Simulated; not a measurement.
# ZnWO4 (P2/c): the dielectric response by several routes

How strongly does ZnWO4 (P2/c) screen? Routes: perturbation theory, a sum over states and the RPA step of G0W0.

Calculated with an electronic-structure code; linear response on LDA, plane waves, PAW.

### Step 1. Starting point

The structure is monoclinic, space group P2/c (No. 13). Conventional cell: a = 4.699 Å, b = 5.729 Å, c = 4.937 Å, α = 90.00°, β = 90.61°, γ = 90.00°. Nearest to Zn lie 6 O at 2.03 to 2.23 Å. W has 6 O at 1.80 to 2.14 Å nearest. O has 2 W at 1.92 to 2.14 Å and 1 Zn at 2.03 Å nearest. Nearest to O lie 1 W at 1.80 Å and 2 Zn at 2.09 to 2.23 Å. Farther neighbours and most contacts between anions are not listed.

The cell and positions come from the Crystallography Open Database and are kept as given unless a step says otherwise. Spin-orbit coupling is left out unless a step names it. The default PAW set here is soft_2. Its files were made with PBE.

### Step 2. Response to a homogeneous field

The response to a uniform field gives ε∞, a yardstick for the screening that GW builds on its mesh.

This step: dielectric response by perturbation theory, LDA, plane waves, PAW.

input.yaml reads:

```yaml
crystal:
  lattice:
    - [4.6986, 0.0, 0.0]
    - [0.0, 5.7293, 0.0]
    - [-0.052988409, 0.0, 4.9364156144]
  atoms:
    - { symbol: Zn, position: [0.5, 0.684, 0.25] }
    - { symbol: Zn, position: [0.5, 0.316, 0.75] }
    - { symbol: W, position: [0.0, 0.18258, 0.25] }
    - { symbol: W, position: [0.0, 0.81742, 0.75] }
    - { symbol: O, position: [0.2169, 0.1051, 0.9363] }
    - { symbol: O, position: [0.7831, 0.1051, 0.5637] }
    - { symbol: O, position: [0.7831, 0.8949, 0.0637] }
    - { symbol: O, position: [0.2169, 0.8949, 0.4363] }
    - { symbol: O, position: [0.2565, 0.3777, 0.3996] }
    - { symbol: O, position: [0.7435, 0.3777, 0.1004] }
    - { symbol: O, position: [0.7435, 0.6223, 0.6004] }
    - { symbol: O, position: [0.2565, 0.6223, 0.8996] }
kpoints:
  mp_grid: { grid: [4, 4, 4] }
hamiltonian:
  xc: lda
scf:
  occupations: { method: fixed }
dielectric: {}
```

Started as:

```sh
$ dft run input.yaml --threads 3 --pin off --max-ram 92160MiB --backend cuda --events-out ev --progress --plain --runs-dir out --devices 1 --max-vram 13GiB
```

Numbers of over 12 decimals in the logs are rounded to 6 here.

Log:

```text
GPUs: using 1 of 1 available (devices: 1).
Engine: dft, x86_64-unknown-linux-gnu
Pseudopotentials: kind: paw
Pseudopotential: Zn, paw, valence charge 12, recommended cutoff 420 eV (normal), Zn.paw
Pseudopotential: W, paw, valence charge 14, recommended cutoff 420 eV (normal), W.paw
Pseudopotential: O, paw, valence charge 6, recommended cutoff 420 eV (normal), O.paw
Functional definition: SPW92
  exchange = slater_x
  correlation = pw_c
device memory: the entry about to start is reckoned to put 2.7 GiB on a device that reports 46.7 GiB free (of which the cap on the GPU budget leaves the run 13.0 GiB)
GPU FFT provider: cuFFT
GPU libraries: cuBLAS 13.8.2, cuFFT 12.4.0, cuSOLVER 12.3.4
Crystal: 12 atoms, lattice volume = 132.887 Å³
Basis set: ecut = 420 eV, 2605 PW (Γ), exchange–correlation on 64×80×72 points (8 copies of the dense FFT grid, shifted against one another)
Bands: 62, of which v1, the nominal top of the filled ones, is band 50 counted from 1 (49 counted from 0)
Symmetry: 4 space group operations
k-points: 36 of 64 (irreducible under 1 space group operation, time reversal used)
Non-local potential: Zn, projectors of the file, l = 0: 2, l = 1: 2, l = 2: 3, l = 3: 1
Non-local potential: W, projectors of the file, l = 0: 3, l = 1: 2, l = 2: 2, l = 3: 1
Non-local potential: O, projectors of the file, l = 0: 2, l = 1: 2, l = 2: 1
PAW form: soft (Blöchl's): semilocal exchange-correlation on the pseudo side does not see the compensation charge
PAW frozen core: Zn, regenerated for the run's functional, and the local potential with it (the file was generated under x = pbe(κ = 0.804, μ = 0.219515), c = pbe(β = 0.066725))
PAW frozen core: W, regenerated for the run's functional, and the local potential with it (the file was generated under x = pbe(κ = 0.804, μ = 0.219515), c = pbe(β = 0.066725))
PAW frozen core: O, regenerated for the run's functional, and the local potential with it (the file was generated under x = pbe(κ = 0.804, μ = 0.219515), c = pbe(β = 0.066725))
PAW one-centre angular grid: Zn, 590 points (default); XC on 64 Gauss nodes
PAW one-centre angular grid: W, 590 points (default); XC on 64 Gauss nodes
PAW one-centre angular grid: O, 110 points (default); XC on 64 Gauss nodes
Initial density: superposition of atomic densities (neutral atoms: chi_scale 0, normalization atom), corrected by the library's trained network
Initial wavefunctions: pseudopotential atomic-orbital guess
GPU buffer pool allocated for 46080 grid points (all kernels)
GPU transforms: local potential and band sums: pruned to the plane-wave sphere, on 32×40×36
Functional: x = slater, c = lda
SCF iter   1: F=—  HF=-31197.959455 eV  |F-HF|=—  |Δ(HF+E_count)|=         —  Δρ=2.17e-2  dr2=5.79e-1  ethr=1.77e-3  ⟨swp⟩=5.0  Hψ=7980  notcnv=0  defer=349
preconditioner: auto → Resta (q_TF=auto, 2.602 Å⁻¹)  ε∞=7.5  [insulator: Δε(μ)=2.608 eV  Ē_g=11.556 eV  n_scr=38 (ndim 8)  ℏωp=29.5 eV  f_vac=0.028  ε∞_Penn≈7.5]
SCF iter   2: F=—  HF=-31197.842872 eV  |F-HF|=—  |Δ(HF+E_count)|=   1.17e-1  Δρ=6.90e-3  dr2=6.57e-2  ethr=5.79e-4  ⟨swp⟩=2.8  Hψ=4087  notcnv=0  defer=334
SCF iter   3: F=—  HF=-31197.831712 eV  |F-HF|=—  |Δ(HF+E_count)|=   1.12e-2  Δρ=2.87e-3  dr2=8.63e-3  ethr=6.57e-5  ⟨swp⟩=2.0  Hψ=3302  notcnv=0  defer=359
SCF iter   4: F=—  HF=-31197.829958 eV  |F-HF|=—  |Δ(HF+E_count)|=   1.75e-3  Δρ=1.44e-3  dr2=2.65e-3  ethr=8.63e-6  ⟨swp⟩=2.0  Hψ=3391  notcnv=0  defer=360
SCF iter   5: F=—  HF=-31197.829535 eV  |F-HF|=—  |Δ(HF+E_count)|=   4.23e-4  Δρ=3.00e-4  dr2=7.95e-5  ethr=2.65e-6  ⟨swp⟩=2.0  Hψ=3309  notcnv=0  defer=360
SCF iter   6: F=—  HF=-31197.829174 eV  |F-HF|=—  |Δ(HF+E_count)|=   3.61e-4  Δρ=1.01e-4  dr2=1.45e-5  ethr=7.95e-8  ⟨swp⟩=2.0  Hψ=3517  notcnv=0  defer=211
SCF iter   7: F=—  HF=-31197.829622 eV  |F-HF|=—  |Δ(HF+E_count)|=   4.47e-4  Δρ=4.33e-5  dr2=3.01e-6  ethr=1.45e-8  ⟨swp⟩=2.0  Hψ=3263  notcnv=0  defer=210
SCF iter   8: F=—  HF=-31197.829621 eV  |F-HF|=—  |Δ(HF+E_count)|=   4.60e-7  Δρ=1.69e-5  dr2=3.38e-7  ethr=3.01e-9  ⟨swp⟩=2.0  Hψ=3240  notcnv=0  defer=210
SCF iter   9: F=—  HF=-31197.829621 eV  |F-HF|=—  |Δ(HF+E_count)|=   4.24e-8  Δρ=4.45e-6  dr2=3.71e-8  ethr=3.38e-10  ⟨swp⟩=2.0  Hψ=2876  notcnv=0  defer=210
SCF iter  10: F=—  HF=-31197.829621 eV  |F-HF|=—  |Δ(HF+E_count)|=  2.44e-10  Δρ=9.06e-7  dr2=1.38e-9  ethr=3.71e-11  ⟨swp⟩=2.2  Hψ=3251  notcnv=0  defer=210
SCF iter  11: F=—  HF=-31197.829621 eV  |F-HF|=—  |Δ(HF+E_count)|=  1.35e-10  Δρ=3.11e-7  dr2=1.08e-10  ethr=1.38e-12  ⟨swp⟩=2.2  Hψ=3241  notcnv=0  defer=210
SCF iter  12: F=-31197.829621 eV  HF=-31197.829621 eV  |F-HF|=3.64e-11  |Δ(HF+E_count)|=  2.91e-11  Δρ=1.64e-7  dr2=3.04e-11  ethr=1.00e-12  ⟨swp⟩=9.4  Hψ=7076  notcnv=0
SCF 1 converged in 12 iterations: F = -31197.829621 eV  dr2 = 3.04e-11
  greatest PAW one-centre occupation: 1.000 electrons in one spin orbital (limit 2), on the W atom at site 3 (counted from 0), in its partial waves of l = 0
the response reads at least the filled bands of the reference SCF and the lowest empty band at each k-point, and that SCF's band table does not vouch for those bands. The notice of the band table in this run's record says why
device memory: the entry about to start is reckoned to put 0.8 GiB on a device that reports 52.0 GiB free (of which the cap on the GPU budget leaves the run 12.9 GiB)
NSCF: frozen V_eff on 1 k-points
device memory: the entry about to start is reckoned to put 0.8 GiB on a device that reports 52.6 GiB free (of which the cap on the GPU budget leaves the run 12.9 GiB)
NSCF: frozen V_eff on 1 k-points
device memory: the entry about to start is reckoned to put 0.1 GiB (of the 0.2 GiB reckoned in all, the device holds 0.1 GiB already) on a device that reports 52.6 GiB free (of which the cap on the GPU budget leaves the run 12.9 GiB)
device memory: the entry about to start is reckoned to put 2.1 GiB (of the 2.2 GiB reckoned in all, the device holds 0.1 GiB already) on a device that reports 52.6 GiB free (of which the cap on the GPU budget leaves the run 12.9 GiB)
DFPT response loops at Γ: preconditioner auto → Resta (q_TF=auto, 2.602 Å⁻¹)  ε∞=4.6 (no band partly filled); β = 1.00, the filter's whole step (`scf.mixing.beta` (0.50) is not read by the response loops at its default; to damp them type it under 1.00, their step now; it binds the ground state too); Broyden in place of MSR1
── the response to a field inside a basis, on 4×4×4 k-points: an SCF that follows is theirs, and a resumed run solves both again ──
device memory: the entry about to start is reckoned to put 0.4 GiB on a device that reports 46.7 GiB free (of which the cap on the GPU budget leaves the run 12.9 GiB)
GPU FFT provider: cuFFT
GPU libraries: cuBLAS 13.8.2, cuFFT 12.4.0, cuSOLVER 12.3.4
Bands: 51, of which v1, the nominal top of the filled ones, is band 50 counted from 1 (49 counted from 0)
k-points: 16 of 64
Initial density: handed on by an earlier stage of this run
Initial wavefunctions: pseudopotential atomic-orbital guess (no wavefunctions were taken with the density)
GPU buffer pool allocated for 46080 grid points (all kernels)
GPU transforms: band sums: pruned to the plane-wave sphere, on 32×40×36
Eigensolver: Dense (16 Hₖ)
SCF iter   1: F=—  HF=-31197.694223 eV  |F-HF|=—  |Δ(HF+E_count)|=         —  Δρ=6.91e-4  dr2=1.51e-4  ethr=1.00e-1
preconditioner: auto → Resta (q_TF=auto, 2.602 Å⁻¹)  ε∞=11.7  [insulator: Δε(μ)=3.043 eV  Ē_g=9.009 eV  n_scr=38 (ndim 8)  ℏωp=29.5 eV  f_vac=0.025  ε∞_Penn≈11.7]
SCF iter   2: F=—  HF=-31197.694071 eV  |F-HF|=—  |Δ(HF+E_count)|=   1.52e-4  Δρ=5.54e-4  dr2=2.24e-4  ethr=1.51e-7
SCF iter   3: F=—  HF=-31197.694053 eV  |F-HF|=—  |Δ(HF+E_count)|=   1.82e-5  Δρ=2.18e-4  dr2=3.18e-5  ethr=1.51e-7
SCF iter   4: F=—  HF=-31197.694040 eV  |F-HF|=—  |Δ(HF+E_count)|=   1.32e-5  Δρ=6.79e-5  dr2=4.27e-6  ethr=3.18e-8
SCF iter   5: F=—  HF=-31197.694038 eV  |F-HF|=—  |Δ(HF+E_count)|=   1.63e-6  Δρ=3.81e-5  dr2=1.80e-6  ethr=4.27e-9
SCF iter   6: F=-31197.694038 eV  HF=-31197.694038 eV  |F-HF|=2.40e-8  |Δ(HF+E_count)|=   3.57e-7  Δρ=7.14e-6  dr2=7.40e-8  ethr=1.80e-9
SCF 1 converged in 6 iterations: F = -31197.694038 eV  dr2 = 7.40e-8
device memory: the entry about to start is reckoned to put 0.1 GiB (of the 0.1 GiB reckoned in all, the device holds 0.1 GiB already) on a device that reports 46.7 GiB free (of which the cap on the GPU budget leaves the run 12.8 GiB)
device memory: the entry about to start is reckoned to put 2.1 GiB on a device that reports 46.6 GiB free (of which the cap on the GPU budget leaves the run 12.7 GiB)
DFPT response loops at Γ: preconditioner auto → Resta (q_TF=auto, 2.602 Å⁻¹)  ε∞=4.4 (no band partly filled); β = 1.00, the filter's whole step (`scf.mixing.beta` (0.50) is not read by the response loops at its default; to damp them type it under 1.00, their step now; it binds the ground state too); Broyden in place of MSR1
SCF converged after 12 iterations
Free energy (F): -31197.829621 eV
Harris-Foulkes:  -31197.829621 eV  (|F-HF|=3.64e-11)
Internal energy: -31197.829621 eV  (E = F + TS)
E sigma→0 (E₀):  -31197.829621 eV
Fermi energy:    8.209774 eV
--- Per-component energies (eV) ---
  E_band       = -417.686456
  E_kinetic    = 2543.571379
  E_local      = -7885.238591  (includes V_loc(G=0)·N_el)
  E_nonlocal   = 1653.995545
  E_hartree    = 2978.155350
  E_xc         = -1370.915652
  E_vxc        = -1317.793379  (∫ρ·V_xc dr)
  E_paw        = -21318.798018  (= ΣΔE_a)
  E_vpaw       = -1368.551075  (= ΣTr[D̂ρ^β])
  E_aug_tail   = 0.019115  (compensation charges beyond the density's cutoff)
  E_ewald      = -7803.074710
  E_core_change = 4.455960  (= ΣΔE_core)
  E_smearing   = -0.000000  (= −TS)
  E_closure    = -0.000000  (closes the sum)
  Σ components = -31197.829621   (vs F -31197.829621, Δ=0.00e0)
--- Band table (eV; the first three rows and the last of 36) ---
  k-point 0: bands = [... 46 lower, 7.5121, 7.8571, 7.9296, 7.9520, 11.5248, 11.9787, 12.0117, 12.0197, ... 8 higher]
  k-point 1: bands = [... 46 lower, 7.5652, 7.7535, 7.9643, 8.1819, 11.6322, 11.7208, 11.8696, 11.9673, ... 8 higher]
  k-point 2: bands = [... 46 lower, 7.6853, 7.6853, 8.0974, 8.0974, 11.5645, 11.5645, 12.0090, 12.0090, ... 8 higher]
  k-point 35: bands = [... 46 lower, 7.3362, 7.3362, 7.8667, 7.8667, 11.8345, 11.8345, 12.0850, 12.0850, ... 8 higher]
--- Dielectric response (ions clamped): 3 representative field directions + reference, inside a basis on a mesh of 64 k-points (Σ response iterations 18) ---
  ε∞ (high-frequency dielectric tensor):
        5.301449     0.000000     0.087043
        0.000000     5.117729     0.000000
        0.087043     0.000000     5.842125
  Born effective charges Z* (e; rows j = field, columns β = displacement):
    site 0:
         3.43236    0.00000    0.06196
         0.00000    2.65810    0.00000
        -0.00007    0.00000    2.66351
    site 1:
         3.43236    0.00000    0.06196
         0.00000    2.65810    0.00000
        -0.00007    0.00000    2.66351
    site 2:
         5.12538    0.00000    0.11578
         0.00000    5.80326    0.00000
         0.21614    0.00000    7.42752
    site 3:
         5.12538    0.00000    0.11578
         0.00000    5.80326    0.00000
         0.21614    0.00000    7.42752
    site 4:
        -1.90303   -0.35539    0.73726
        -0.29767   -1.94323   -0.73547
         0.87336   -0.98179   -3.23806
    site 5:
        -1.90303    0.35539    0.73726
         0.29767   -1.94323    0.73547
         0.87336    0.98179   -3.23806
    site 6:
        -1.90303   -0.35539    0.73726
        -0.29767   -1.94323   -0.73547
         0.87336   -0.98179   -3.23806
    site 7:
        -1.90303    0.35539    0.73726
         0.29767   -1.94323    0.73547
         0.87336    0.98179   -3.23806
    site 8:
        -2.37583   -1.17985   -0.82613
        -1.34524   -2.28745   -0.69598
        -0.98140   -0.54479   -1.80746
    site 9:
        -2.37583    1.17985   -0.82613
         1.34524   -2.28745    0.69598
        -0.98140    0.54479   -1.80746
    site 10:
        -2.37583   -1.17985   -0.82613
        -1.34524   -2.28745   -0.69598
        -0.98140   -0.54479   -1.80746
    site 11:
        -2.37583    1.17985   -0.82613
         1.34524   -2.28745    0.69598
        -0.98140    0.54479   -1.80746
  Z* charge neutrality: 9.713e-3 e pre-enforcement
  solved inside a basis spanned on kpoints, on 4×4×4 k-points, its susceptibility summed on 6×6×6: ε∞ is read to err by 2.5e-2, Z* by 3.3e-2 e (field_mesh: kpoints solves on kpoints); Z* is corrected for what the basis lacks
```

Wall time 30 s (1 × NVIDIA H100 80GB HBM3 (shared by 6 runs) with 3 threads of AMD EPYC 7R13 (Zen 3), shared host); peak memory 2.4 GiB.

Numbers from this step:

- stated error of ε∞: 0.025

One over ε∞ averages 0.19, somewhat under the quarter of exact exchange in PBE0.

High-frequency dielectric tensor:

```
5.30 0.00 0.09
0.00 5.12 0.00
0.09 0.00 5.84
```

Born effective charge (e), principal values of the symmetric part by kind of site:

| atom | atoms with these values | low | middle | high | mean |
| --- | --- | --- | --- | --- | --- |
| Zn1 | 2 | 2.66 | 2.66 | 3.43 | 2.92 |
| W3 | 2 | 5.11 | 5.80 | 7.44 | 6.12 |
| O5 | 4 | -3.85 | -2.25 | -0.98 | -2.36 |
| O9 | 4 | -4.11 | -1.38 | -0.98 | -2.16 |

In full for O9:

```
-2.38 -1.18 -0.83
-1.35 -2.29 -0.70
-0.98 -0.54 -1.81
```

### Step 3. Independent-particle spectrum

The independent-particle spectrum shows where the oscillator strength lies, before excitons and local fields.

This step: independent-particle optics on LDA, plane waves, PAW.

input.yaml: that of step 2 with these lines changed.

```diff
@@ -19,3 +19,3 @@
 kpoints:
-  mp_grid: { grid: [4, 4, 4] }
+  mp_grid: { grid: [6, 4, 6] }
 hamiltonian:
@@ -24,2 +24,4 @@
   occupations: { method: fixed }
-dielectric: {}
+  n_extra_bands: 91
+output:
+  optics: { e_range: [0, 25], de: 0.1, sigma: 0.2 }
```

Log:

```text
[...]
GPUs: using 1 of 1 available (devices: 1).
[...]
GPU FFT provider: cuFFT
GPU libraries: cuBLAS 13.8.2, cuFFT 12.4.0, cuSOLVER 12.3.4
Crystal: 12 atoms, lattice volume = 132.887 Å³
Basis set: ecut = 420 eV, 2605 PW (Γ)
Bands: 141, of which v1, the nominal top of the filled ones, is band 50 counted from 1 (49 counted from 0)
Symmetry: 4 space group operations
[...]
k-points: 60 of 144
[...]
GPU buffer pool allocated for 46080 grid points (all kernels)
[...]
SCF iter   1: F=—  HF=-31197.958898 eV  |F-HF|=—  |Δ(HF+E_count)|=         —  Δρ=2.18e-2  dr2=5.81e-1  ethr=1.77e-3  ⟨swp⟩=4.1  Hψ=30332  notcnv=0  defer=5112
[...]
SCF iter  12: F=-31197.829393 eV  HF=-31197.829393 eV  |F-HF|=3.64e-12  |Δ(HF+E_count)|=  3.64e-12  Δρ=2.76e-8  dr2=1.17e-12  ethr=1.00e-12  ⟨swp⟩=12.2  Hψ=59443  notcnv=0
SCF 1 converged in 12 iterations: F = -31197.829393 eV  dr2 = 1.17e-12
[...]
Optics k sum: 0 of 60 k-points
Optics k sum: 3 of 60 k-points
[...]
Optics k sum: 60 of 60 k-points
[...]
SCF converged after 12 iterations
Free energy (F): -31197.829393 eV
[...]
Internal energy: -31197.829393 eV  (E = F + TS)
E sigma→0 (E₀):  -31197.829393 eV
Fermi energy:    8.204558 eV
[...]
--- Band table (eV; the first three rows and the last of 60) ---
  k-point 0: bands = [... 46 lower, 7.5121, 7.8571, 7.9296, 7.9519, 11.5248, 11.9787, 12.0117, 12.0197, ... 87 higher]
  k-point 1: bands = [... 46 lower, 7.5529, 7.7874, 7.9278, 8.1230, 11.6242, 11.7667, 11.9212, 11.9980, ... 87 higher]
  k-point 2: bands = [... 46 lower, 7.5822, 7.7438, 8.0212, 8.1766, 11.5508, 11.7189, 11.9213, 11.9493, ... 87 higher]
  k-point 59: bands = [... 46 lower, 7.3362, 7.3362, 7.8666, 7.8666, 11.8345, 11.8345, 12.0850, 12.0850, ... 87 higher]
```

It took 62 s on 1 × NVIDIA H100 80GB HBM3 (shared by 6 runs) with 3 threads; peak memory 4 GiB; 80 s of CPU time.

This step gave:

| Property | Result |
| --- | --- |
| ε∞ without local fields (xx, yy, zz) | 6.674, 5.857, 6.398 |
| electrons in the f-sum (xx, yy, zz) | 64.34, 64.49, 64.45 |
| bands in the explicit sum (the static value is completed to all bands) | 141 |

The sum gives ε∞ = 6.67, 5.86 and 6.40 without local fields.

Independent particles, no local fields, Gaussian width 0.2 eV. Table of ε₂ by photon energy; read off at these points:

| photon energy (eV) | xx | yy | zz |
| --- | --- | --- | --- |
| 2.00 | 0 | 0 | 0 |
| 2.50 | 1.3e-4 | 7.1e-5 | 0.00172 |
| 3.00 | 0.152 | 0.250 | 0.378 |
| 3.50 | 3.83 | 2.00 | 2.84 |
| 4.00 | 11.0 | 6.61 | 7.15 |
| 4.30 | 14.2 | 8.80 | 9.31 |
| 4.50 | 13.2 | 7.94 | 9.41 |
| 5.00 | 7.48 | 5.81 | 9.53 |
| 5.50 | 5.00 | 4.54 | 7.16 |
| 6.00 | 4.17 | 3.55 | 4.31 |
| 6.50 | 3.59 | 3.72 | 3.43 |
| 7.00 | 2.94 | 4.61 | 3.21 |
| 7.30 | 2.88 | 5.01 | 3.69 |
| 7.50 | 3.03 | 4.81 | 4.29 |
| 8.00 | 3.62 | 4.11 | 4.69 |
| 8.50 | 3.99 | 4.43 | 4.92 |
| 9.00 | 4.57 | 4.58 | 4.49 |
| 9.10 | 4.57 | 4.56 | 4.60 |
| 9.40 | 4.21 | 4.66 | 5.13 |
| 9.50 | 4.09 | 4.68 | 5.00 |
| 10.00 | 4.06 | 4.11 | 3.63 |
| 10.50 | 4.05 | 3.56 | 3.10 |
| 11.00 | 3.47 | 3.00 | 2.77 |
| 11.50 | 2.86 | 2.81 | 2.52 |
| 12.00 | 2.58 | 2.48 | 2.30 |
| 12.50 | 2.30 | 2.41 | 2.39 |
| 13.00 | 2.38 | 2.62 | 2.18 |
| 13.50 | 1.95 | 2.17 | 2.09 |
| 14.00 | 1.79 | 2.26 | 1.97 |
| 14.50 | 1.98 | 1.92 | 1.98 |
| 15.00 | 2.02 | 2.02 | 2.00 |
| 15.50 | 2.11 | 2.03 | 2.23 |
| 16.00 | 2.26 | 2.10 | 1.99 |
| 16.50 | 1.89 | 1.89 | 1.92 |
| 17.00 | 1.76 | 1.64 | 1.86 |
| 17.50 | 1.76 | 1.49 | 1.69 |
| 18.00 | 1.71 | 1.46 | 1.72 |
| 18.50 | 1.53 | 1.40 | 1.67 |
| 19.00 | 1.33 | 1.35 | 1.53 |
| 19.50 | 1.36 | 1.45 | 1.68 |
| 20.00 | 1.58 | 1.89 | 1.70 |
| 20.50 | 1.51 | 1.46 | 1.39 |
| 21.00 | 1.15 | 1.09 | 1.17 |
| 21.50 | 0.992 | 1.04 | 1.01 |
| 22.00 | 0.908 | 0.935 | 0.971 |
| 22.50 | 0.832 | 0.922 | 0.888 |
| 23.00 | 0.803 | 0.851 | 0.871 |
| 23.50 | 0.792 | 0.887 | 0.817 |
| 24.00 | 0.776 | 0.832 | 0.748 |
| 24.50 | 0.791 | 0.772 | 0.767 |
| 25.00 | 0.718 | 0.724 | 0.733 |

(Part 1 of 2 ends here.)

[Paths, hosts, dates, memory and timing lines, banners, echoed tables and standing remarks are left out of the program output.]

[Logs are printed without paths, hosts, clocks, repeated set-up lines and the standing remarks that a program may print on its own settings, such as how far it seeks lower states.]

[Runs of the session that timed out or met a known fault of the program may be left out.]

[Cells called generated may have been cut or substituted from an entry of the Crystallography Open Database or the Materials Project.]

[Hosts, paths, dates, database ids (printed as entryN), source tags and the programs' standing remarks are cut or masked in the printed files.]
